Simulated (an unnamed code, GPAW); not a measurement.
# Cutoff, mesh and smearing for a 10-layer slab of Pt(110), part 2 of 3

Wanted: a convergence study on the slab a 10-layer slab of Pt(110).

GPAW 26.7.0 and the unnamed code; unnamed-code plane waves; slab in vacuum with a dipole correction, relaxation (the session's first sound run).

So far, upper work function (eV): step 2 (relaxing the atoms) 5.31.

## (3) The slab's potential

With the geometry fixed, the planar mean of the potential gives the vacuum level on each side.

This step: GPAW, PAW setups; slab in vacuum (GPAW 26.7.0).

Input file run.py:

```python
import json
import numpy as np
from ase import Atoms
from gpaw import GPAW, PW

slab = Atoms(
    ['Pt', 'Pt', 'Pt', 'Pt', 'Pt', 'Pt', 'Pt', 'Pt', 'Pt', 'Pt'],
    positions=[
        [1.96000, 1.38593, 9.00000],
        [0.00000, 0.00000, 10.38593],
        [1.96000, 1.38593, 11.77186],
        [0.00000, 0.00000, 13.15779],
        [1.96000, 1.38593, 14.54372],
        [0.00000, 0.00000, 15.99783],
        [1.96000, 1.38593, 17.41045],
        [0.00000, 0.00000, 18.82854],
        [1.96000, 1.38593, 20.34773],
        [0.00000, 0.00000, 21.58658]],
    cell=[[3.92, 0.0, 0.0], [0.0, 2.77186, 0.0], [0.0, 0.0, 30.47336]],
    pbc=[True, True, False])

slab.calc = GPAW(mode=PW(400), xc='PBE', kpts={'size': (8, 11, 1), 'gamma': True},
                 occupations={'name': 'fermi-dirac', 'width': 0.1}, nbands='160%',
                 convergence={'density': 1e-05}, maxiter=200,
                 poissonsolver={'dipolelayer': 'xy'},
                 symmetry={'tolerance': 1e-3}, txt='slab.txt')
result = {}
energy = slab.get_potential_energy()
fermi = slab.calc.get_fermi_level()
v = slab.calc.get_electrostatic_potential().mean((0, 1)) - fermi
n = slab.calc.get_pseudo_density().mean((0, 1))
L = slab.cell[2, 2]
z = np.arange(len(v)) * L / len(v)
low, high = slab.positions[:, 2].min(), slab.positions[:, 2].max()
below, above = np.interp([low - 6.8, high + 6.8], z, v)
slopes = [np.interp(x, z, np.gradient(v, z)) for x in (low - 6.8, high + 6.8)]
eps = np.array([[slab.calc.get_eigenvalues(k, s) for k in range(len(slab.calc.get_ibz_k_points()))]
                for s in range(slab.calc.get_number_of_spins())]) - fermi
top, bottom = eps[eps < 0].max(), eps[eps > 0].min()
dipole = slab.get_dipole_moment()[2]
print(f'energy {energy:.4f} eV, Fermi level {fermi:.4f} eV, dipole {dipole:.5f} e A')
print(f'potential 6.8 A off the faces, from the Fermi level: lower {below:.4f} eV, upper {above:.4f} eV')
print(f'slope of the potential there: lower {slopes[0]:.5f}, upper {slopes[1]:.5f} eV/A')
print(f'nearest levels on the mesh: {top:.4f} and {bottom:.4f} eV')
print('magnetic moment', round(slab.get_magnetic_moment(), 3))
result.update(energy=energy, fermi=fermi, dipole=dipole, below=below, above=above, slopes=slopes, edges=[top, bottom],
              z=z.tolist(), v=v.tolist(), n=n.tolist(), positions=slab.positions.tolist(),
              forces=slab.get_forces(apply_constraint=False).tolist(), moments=slab.get_magnetic_moments().tolist())
json.dump(result, open('result.json', 'w'))
```

Launch:

```bash
$ OMP_NUM_THREADS=1 OPENBLAS_NUM_THREADS=1 python run.py
```

What it wrote:

```text
energy -61.4149 eV, Fermi level 2.6038 eV, dipole -0.00180 e A
potential 6.8 A off the faces, from the Fermi level: lower 5.2544 eV, upper 5.2834 eV
slope of the potential there: lower -0.00011, upper -0.00013 eV/A
nearest levels on the mesh: -0.0054 and 0.0029 eV
magnetic moment 0.0
```

Numbers from this step:

- dipole along the normal: -0.001802 e·Å
- levels nearest the Fermi level on the mesh: -0.005401, 0.002890 eV from the Fermi level
- upper work function: 5.283 eV
- lower work function: 5.254 eV

The electrostatic potential energy of an electron (without an applied field's), less the Fermi level, planar mean oscillates, so the rows of the table below give means over windows of 1.38 Å about each position, cut where the curve ends. Its maxima inside the range that stand out by 2 % of the span (Å: eV): 9.7: -7.85, 11.1: -8.39, 12.5: -8.39, 13.9: -8.31, 15.2: -7.14, 16.7: -7.76, 18.1: -7.68, 19.6: -6.06, 21.0: -10.7. Its minima: 9.0: -14.8, 10.4: -15.9, 11.7: -16.0, 13.1: -16.0, 14.5: -15.8, 16.0: -15.7, 17.5: -15.7, 18.8: -15.6, 20.4: -16.0, 21.6: -15.4.

Table of electrostatic potential energy of an electron (without an applied field's), less the Fermi level, planar mean by z; means over each step:

z (Å), electrostatic potential energy of an electron (without an applied field's), less the Fermi level, planar mean (eV) and a bar from the least value:
```
     0.69        5.3 ##############################
     2.07        5.3 ##############################
     3.45        5.3 ##############################
     4.83        5.3 ##############################
     6.21        5.2 ##############################
     7.59        3.7 ###########################
     8.97      -10.0 ####
    10.35      -12.0 
    11.73      -12.2 
    13.11      -12.2 
    14.49      -11.9 #
    15.87      -11.6 #
    17.25      -11.8 #
    18.63      -11.5 #
    20.01      -11.1 ##
    21.39      -12.2 
    22.77        2.3 #########################
    24.15        5.2 ##############################
    25.53        5.3 ##############################
    26.91        5.3 ##############################
    28.29        5.3 ##############################
    29.67        5.3 ##############################
```

The pseudo valence density, planar mean oscillates, so the rows of the table below give means over windows of 1 Å about each position, cut where the curve ends. Its maxima inside the range that stand out by 2 % of the span (Å: e/Å³): 9.1: 1.47, 10.4: 1.56, 11.9: 1.53, 13.1: 1.56, 14.6: 1.54, 16.1: 1.51, 17.4: 1.54, 18.8: 1.55, 20.3: 1.56, 21.6: 1.54. Its minima: 9.7: 0.651, 11.0: 0.656, 12.5: 0.643, 13.8: 0.669, 15.2: 0.587, 16.7: 0.619, 18.2: 0.629, 19.7: 0.556, 21.0: 0.795.

The pseudo valence density, planar mean by z; means over each step:

z (Å), pseudo valence density, planar mean (e/Å³) and a bar:
```
        5       0.00 
        6       0.00 
        7       0.01 
        8       0.20 #####
        9       1.13 #############################
       10       1.04 ##########################
       11       0.93 ########################
       12       1.13 #############################
       13       1.16 ##############################
       14       0.96 ########################
       15       0.96 ########################
       16       1.18 ##############################
       17       1.01 ##########################
       18       0.91 #######################
       19       1.12 #############################
       20       1.02 ##########################
       21       1.09 ############################
       22       0.82 #####################
       23       0.06 ##
       24       0.00 
       25       0.00 
       26       0.00
```

Force by atom:

| atom | x (eV/Å) | y (eV/Å) | z (eV/Å) | size |
| --- | --- | --- | --- | --- |
| Pt1 | 0.00 | 0.00 | 0.43 | 0.43 |
| Pt2 | 0.00 | 0.00 | -1.11 | 1.11 |
| Pt3 | 0.00 | 0.00 | -0.08 | 0.08 |
| Pt4 | 0.00 | 0.00 | 0.39 | 0.39 |
| Pt5 | 0.00 | 0.00 | 0.38 | 0.38 |
| Pt6 | 0.00 | 0.00 | 0.00 | 0.00 |
| Pt7 | 0.00 | 0.00 | 0.00 | 0.00 |
| Pt8 | 0.00 | 0.00 | 0.01 | 0.01 |
| Pt9 | 0.00 | 0.00 | -0.03 | 0.03 |
| Pt10 | 0.00 | 0.00 | 0.00 | 0.00 |

The potential is flat to 1.3e-4 eV/Å where it is read, so the vacuum is wide enough. The geometry is the other program's minimum; here the largest force on a free atom is 0.028 eV/Å.

## (4) Cutoff 200

The cutoff limits how sharply the smooth valence waves can vary, which tells mostly near the atoms.

Edit run.py of step 3 so:

```diff
@@ -21,3 +21,3 @@
 
-slab.calc = GPAW(mode=PW(400), xc='PBE', kpts={'size': (8, 11, 1), 'gamma': True},
+slab.calc = GPAW(mode=PW(200), xc='PBE', kpts={'size': (8, 11, 1), 'gamma': True},
                  occupations={'name': 'fermi-dirac', 'width': 0.1}, nbands='160%',
```

What it wrote:

```text
energy -51.0960 eV, Fermi level 2.6629 eV, dipole -0.00087 e A
potential 6.8 A off the faces, from the Fermi level: lower 5.3084 eV, upper 5.3532 eV
slope of the potential there: lower 0.00138, upper 0.00245 eV/A
nearest levels on the mesh: -0.0002 and 0.0034 eV
magnetic moment 0.0
```

The run finished. A setting was moved off its sound value on purpose, so it serves as a test and not as the result.

The fault put into the input: a cutoff under that of the base run: the energy of the cell lies 10 eV from the base value (ecut = 200).

The two runs compared:

| quantity | this run | sound run | difference |
| --- | --- | --- | --- |
| upper work function (eV) | 5.3532 | 5.2834 | 0.0698 |
| lower work function (eV) | 5.3084 | 5.2544 | 0.0540 |

The two runs differ clearly in the upper work function: 5.35 eV against 5.28 eV.

## (5) Cutoff 300

The cutoff limits how sharply the smooth valence waves can vary, which tells mostly near the atoms.

Edit run.py of step 4 so:

```diff
@@ -21,3 +21,3 @@
 
-slab.calc = GPAW(mode=PW(200), xc='PBE', kpts={'size': (8, 11, 1), 'gamma': True},
+slab.calc = GPAW(mode=PW(300), xc='PBE', kpts={'size': (8, 11, 1), 'gamma': True},
                  occupations={'name': 'fermi-dirac', 'width': 0.1}, nbands='160%',
```

What it wrote:

```text
energy -58.3989 eV, Fermi level 2.6090 eV, dipole -0.00198 e A
potential 6.8 A off the faces, from the Fermi level: lower 5.2759 eV, upper 5.3043 eV
slope of the potential there: lower -0.00075, upper 0.00034 eV/A
nearest levels on the mesh: -0.0023 and 0.0025 eV
magnetic moment 0.0
```

The run finished. A setting was moved off its sound value on purpose, so it serves as a test and not as the result.

The fault put into the input: a cutoff under that of the base run: the energy of the cell lies 3.0 eV from the base value (ecut = 300).

The two runs compared:

| quantity | this run | sound run | difference |
| --- | --- | --- | --- |
| upper work function (eV) | 5.3043 | 5.2834 | 0.0209 |
| lower work function (eV) | 5.2759 | 5.2544 | 0.0215 |

## (6) Cutoff 700: ecut = 700

The cutoff limits how sharply the smooth valence waves can vary, which tells mostly near the atoms.

Edit run.py of step 5 so:

```diff
@@ -21,3 +21,3 @@
 
-slab.calc = GPAW(mode=PW(300), xc='PBE', kpts={'size': (8, 11, 1), 'gamma': True},
+slab.calc = GPAW(mode=PW(700), xc='PBE', kpts={'size': (8, 11, 1), 'gamma': True},
                  occupations={'name': 'fermi-dirac', 'width': 0.1}, nbands='160%',
```

What it wrote:

```text
energy -61.7571 eV, Fermi level 2.6021 eV, dipole -0.00180 e A
potential 6.8 A off the faces, from the Fermi level: lower 5.2528 eV, upper 5.2836 eV
slope of the potential there: lower 0.00001, upper 0.00001 eV/A
nearest levels on the mesh: -0.0056 and 0.0025 eV
magnetic moment 0.0
```

This step gave:

| Item | Value |
| --- | --- |
| dipole along the normal | -0.001796 e·Å |
| levels nearest the Fermi level on the mesh | -0.005599, 0.002472 eV from the Fermi level |
| upper work function | 5.284 eV |
| lower work function | 5.253 eV |

The electrostatic potential energy of an electron (without an applied field's), less the Fermi level, planar mean oscillates, so the rows of the table below give means over windows of 1.41 Å about each position, cut where the curve ends. Its maxima inside the range that stand out by 2 % of the span (Å: eV): 9.7: -7.76, 11.0: -8.40, 12.5: -8.40, 13.8: -8.46, 15.2: -7.14, 16.7: -7.75, 18.1: -7.80, 19.6: -6.05, 21.0: -10.6. Its minima: 9.0: -14.9, 10.4: -15.9, 11.8: -16.1, 13.1: -16.0, 14.5: -15.8, 16.0: -15.7, 17.4: -15.8, 18.8: -15.6, 20.4: -16.1, 21.5: -15.5.

Table of electrostatic potential energy of an electron (without an applied field's), less the Fermi level, planar mean by z; means over each step:

| z (Å) | electrostatic potential energy of an electron (without an applied field's), less the Fermi level, planar mean (eV) |
| --- | --- |
| 0.70 | 5.25 |
| 2.11 | 5.25 |
| 3.52 | 5.25 |
| 4.93 | 5.25 |
| 6.34 | 5.20 |
| 7.75 | 2.71 |
| 9.16 | -10.7 |
| 10.57 | -12.0 |
| 11.98 | -12.1 |
| 13.39 | -12.1 |
| 14.80 | -11.5 |
| 16.21 | -11.7 |
| 17.62 | -11.7 |
| 19.03 | -11.0 |
| 20.44 | -12.5 |
| 21.85 | -8.75 |
| 23.26 | 4.52 |
| 24.67 | 5.27 |
| 26.08 | 5.28 |
| 27.49 | 5.28 |
| 28.90 | 5.28 |
| 30.31 | 5.28 |

The pseudo valence density, planar mean oscillates, so the rows of the table below give means over windows of 1.45 Å about each position, cut where the curve ends. Its maxima inside the range that stand out by 2 % of the span (Å: e/Å³): 9.0: 1.52, 10.3: 1.54, 11.8: 1.57, 13.2: 1.55, 14.5: 1.56, 16.0: 1.55, 17.4: 1.56, 18.9: 1.54, 20.3: 1.56, 21.6: 1.54. Its minima: 9.7: 0.648, 11.1: 0.647, 12.4: 0.648, 13.9: 0.642, 15.3: 0.589, 16.8: 0.630, 18.1: 0.623, 19.5: 0.550, 21.0: 0.795.

Pseudo valence density, planar mean against z; means over each step:

| z (Å) | pseudo valence density, planar mean (e/Å³) |
| --- | --- |
| 5.07 | 6.8e-5 |
| 6.52 | 0.00358 |
| 7.97 | 0.243 |
| 9.42 | 1.05 |
| 10.87 | 1.07 |
| 12.32 | 1.08 |
| 13.77 | 1.08 |
| 15.22 | 1.01 |
| 16.67 | 1.05 |
| 18.12 | 1.05 |
| 19.57 | 0.953 |
| 21.02 | 1.20 |
| 22.47 | 0.355 |
| 23.92 | 0.00535 |
| 25.37 | 9.9e-5 |

Force by atom:

| atom | x (eV/Å) | y (eV/Å) | z (eV/Å) | size |
| --- | --- | --- | --- | --- |
| Pt1 | 0.00 | 0.00 | 0.43 | 0.43 |
| Pt2 | 0.00 | 0.00 | -1.10 | 1.10 |
| Pt3 | 0.00 | 0.00 | -0.08 | 0.08 |
| Pt4 | 0.00 | 0.00 | 0.39 | 0.39 |
| Pt5 | 0.00 | 0.00 | 0.38 | 0.38 |
| Pt6 | 0.00 | 0.00 | 0.00 | 0.00 |
| Pt7 | 0.00 | 0.00 | 0.00 | 0.00 |
| Pt8 | 0.00 | 0.00 | 0.01 | 0.01 |
| Pt9 | 0.00 | 0.00 | -0.03 | 0.03 |
| Pt10 | 0.00 | 0.00 | 0.00 | 0.00 |

The upper face's work function is 5.284 eV, against 5.283 eV in the first plane-wave PBE run at this geometry.

## (7) K mesh 3×4

The mesh in the plane samples the bands: a metal's Fermi level needs it dense, and band edges must lie on it.

Edit run.py of step 6 so:

```diff
@@ -21,3 +21,3 @@
 
-slab.calc = GPAW(mode=PW(700), xc='PBE', kpts={'size': (8, 11, 1), 'gamma': True},
+slab.calc = GPAW(mode=PW(400), xc='PBE', kpts={'size': (3, 4, 1), 'gamma': True},
                  occupations={'name': 'fermi-dirac', 'width': 0.1}, nbands='160%',
```

What it wrote:

```text
energy -62.1163 eV, Fermi level 2.6438 eV, dipole -0.00013 e A
potential 6.8 A off the faces, from the Fermi level: lower 5.2635 eV, upper 5.2644 eV
slope of the potential there: lower -0.00001, upper 0.00006 eV/A
nearest levels on the mesh: -0.0071 and 0.0158 eV
magnetic moment 0.0
```

The run finished with changed settings (kpts = [3, 4]); it serves as a test.

The two runs compared:

| quantity | this run | sound run | difference |
| --- | --- | --- | --- |
| upper work function (eV) | 5.2644 | 5.2834 | -0.0190 |
| lower work function (eV) | 5.2635 | 5.2544 | 0.00910 |

## (8) K mesh 5×7

The mesh in the plane samples the bands: a metal's Fermi level needs it dense, and band edges must lie on it.

Edit run.py of step 7 so:

```diff
@@ -21,3 +21,3 @@
 
-slab.calc = GPAW(mode=PW(400), xc='PBE', kpts={'size': (3, 4, 1), 'gamma': True},
+slab.calc = GPAW(mode=PW(400), xc='PBE', kpts={'size': (5, 7, 1), 'gamma': True},
                  occupations={'name': 'fermi-dirac', 'width': 0.1}, nbands='160%',
```

What it wrote:

```text
energy -61.4008 eV, Fermi level 2.6074 eV, dipole -0.00178 e A
potential 6.8 A off the faces, from the Fermi level: lower 5.2602 eV, upper 5.2889 eV
slope of the potential there: lower -0.00027, upper -0.00001 eV/A
nearest levels on the mesh: -0.0029 and 0.0020 eV
magnetic moment 0.0
```

The run finished with changed settings (kpts = [5, 7]); it serves as a test.

The two runs compared:

| quantity | this run | sound run | difference |
| --- | --- | --- | --- |
| upper work function (eV) | 5.2889 | 5.2834 | 0.00544 |
| lower work function (eV) | 5.2602 | 5.2544 | 0.00573 |

## (9) K mesh 12×16: kpts = [12, 16]

The mesh in the plane samples the bands: a metal's Fermi level needs it dense, and band edges must lie on it.

Edit run.py of step 8 so:

```diff
@@ -21,3 +21,3 @@
 
-slab.calc = GPAW(mode=PW(400), xc='PBE', kpts={'size': (5, 7, 1), 'gamma': True},
+slab.calc = GPAW(mode=PW(400), xc='PBE', kpts={'size': (12, 16, 1), 'gamma': True},
                  occupations={'name': 'fermi-dirac', 'width': 0.1}, nbands='160%',
```

What it wrote:

```text
energy -61.4064 eV, Fermi level 2.6054 eV, dipole -0.00184 e A
potential 6.8 A off the faces, from the Fermi level: lower 5.2546 eV, upper 5.2842 eV
slope of the potential there: lower -0.00021, upper -0.00005 eV/A
nearest levels on the mesh: -0.0021 and 0.0009 eV
magnetic moment 0.0
```

This step gave:

```
dipole along the normal                    : -0.001835 e·Å
levels nearest the Fermi level on the mesh : -0.002139, 9.32e-4 eV from the Fermi level
lower work function                        : 5.255 eV
```

The electrostatic potential energy of an electron (without an applied field's), less the Fermi level, planar mean oscillates, so the rows of the table below give means over windows of 1.38 Å about each position, cut where the curve ends. Its maxima inside the range that stand out by 2 % of the span (Å: eV): 9.7: -7.86, 11.1: -8.39, 12.5: -8.39, 13.9: -8.31, 15.2: -7.15, 16.7: -7.76, 18.1: -7.69, 19.6: -6.06, 21.0: -10.7. Its minima: 9.0: -14.9, 10.4: -15.9, 11.7: -16.0, 13.1: -16.0, 14.5: -15.8, 16.0: -15.7, 17.5: -15.7, 18.8: -15.6, 20.4: -16.0, 21.6: -15.4.

Table of electrostatic potential energy of an electron (without an applied field's), less the Fermi level, planar mean by z; means over each step:

| z (Å) | electrostatic potential energy of an electron (without an applied field's), less the Fermi level, planar mean (eV) |
| --- | --- |
| 0.69 | 5.26 |
| 2.07 | 5.25 |
| 3.45 | 5.25 |
| 4.83 | 5.25 |
| 6.21 | 5.22 |
| 7.59 | 3.67 |
| 8.97 | -10.0 |
| 10.35 | -12.0 |
| 11.73 | -12.2 |
| 13.11 | -12.2 |
| 14.49 | -11.9 |
| 15.87 | -11.6 |
| 17.25 | -11.8 |
| 18.63 | -11.5 |
| 20.01 | -11.2 |
| 21.39 | -12.2 |
| 22.77 | 2.30 |
| 24.15 | 5.22 |
| 25.53 | 5.28 |
| 26.91 | 5.28 |
| 28.29 | 5.28 |
| 29.67 | 5.28 |

The upper face's work function is 5.284 eV, against 5.283 eV in the first plane-wave PBE run at this geometry.

## (10) Scheme Fermi-Dirac, smearing 0.01

Smearing changes the occupations near the Fermi level, and with them the level itself. Smearing helps the SCF of a metal converge, but it blurs occupations at band edges near the Fermi level.

Edit run.py of step 9 so:

```diff
@@ -21,4 +21,4 @@
 
-slab.calc = GPAW(mode=PW(400), xc='PBE', kpts={'size': (12, 16, 1), 'gamma': True},
-                 occupations={'name': 'fermi-dirac', 'width': 0.1}, nbands='160%',
+slab.calc = GPAW(mode=PW(400), xc='PBE', kpts={'size': (8, 11, 1), 'gamma': True},
+                 occupations={'name': 'fermi-dirac', 'width': 0.01}, nbands='160%',
                  convergence={'density': 1e-05}, maxiter=200,
```

What it wrote:

```text
energy -61.3961 eV, Fermi level 2.6097 eV, dipole -0.00135 e A
potential 6.8 A off the faces, from the Fermi level: lower 5.2295 eV, upper 5.2508 eV
slope of the potential there: lower -0.00006, upper -0.00005 eV/A
nearest levels on the mesh: -0.0172 and 0.0035 eV
magnetic moment 0.0
```

Numbers from this step:

| Item | Value |
| --- | --- |
| dipole along the normal | -0.001349 e·Å |
| levels nearest the Fermi level on the mesh | -0.01721, 0.003509 eV from the Fermi level |
| upper work function | 5.251 eV |
| lower work function | 5.229 eV |

(Continued in part 3 of 3.)

[Logs are printed without paths, hosts, clocks, repeated set-up lines and the standing remarks that a program may print on its own settings, such as how far it seeks lower states.]

[Hosts, paths, dates, database ids (printed as entryN), source tags and the programs' standing remarks are cut or masked in the printed files.]
